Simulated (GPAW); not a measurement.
Entries from a set of simulations; values are calculated unless marked as measured.

### NbSi2P4 monolayer: work function by functional and basis

The cell holds 7 atoms: 4 P, 2 Si and 1 Nb. Cell: a = 3.530 Å, b = 3.530 Å, c = 27.517 Å, α = 90.0°, β = 90.0°, γ = 120.0°. Vacuum lies along c.

```xyz
7
Lattice="3.5298 0.0000 0.0000 -1.7649 3.0569 0.0000 0.0000 0.0000 27.5171" Properties=species:S:1:pos:R:3
P     0.0000    0.0000    9.0000
Si    0.0000    2.0379   10.0091
P     0.0000    2.0379   12.2741
Nb    0.0000    0.0000   13.7586
P     0.0000    2.0379   15.2430
Si    0.0000    2.0379   17.5080
P     0.0000    0.0000   18.5171
```

```yaml
method: GPAW, PAW setups; slab in vacuum (and 2 further levels or steps)
program: GPAW 26.7.0
settings_of_one_run: mode pw, cutoff 400 eV, PBE, k mesh (9, 9), fermi-dirac smearing, smearing width 0.05 eV, nbands 200, dipole on, probe 6.8 Å, vac 9 Å, collinear spin, starting moments 0 0 0 1 0 0 0 μB
cost: 10 runs, 73 min in all on 1 thread of Intel Xeon Platinum 8488C (Sapphire Rapids), shared host (the runs of this entry)
notes: One magnetic start was tried; another order may lie lower. The layer’s cell and atoms come from the relaxation; spin-orbit coupling and temperature are left out.
work_function_both_faces: 5.47 eV
dipole_along_the_normal: 9.2e-5 e Å, near the numerical noise
```

With plane waves and PBE the work function is 5.47 eV on the upper face and 5.47 eV on the lower. Over the sound runs of the table the upper face's work function spans 5.256 (lcao) to 5.768 eV (vdW-DF2).

[Logs are printed without paths, hosts, clocks, repeated set-up lines and the standing remarks that a program may print on its own settings, such as how far it seeks lower states.]

[Hosts, paths, dates, database ids (printed as entryN), source tags and the programs' standing remarks are cut or masked in the printed files.]
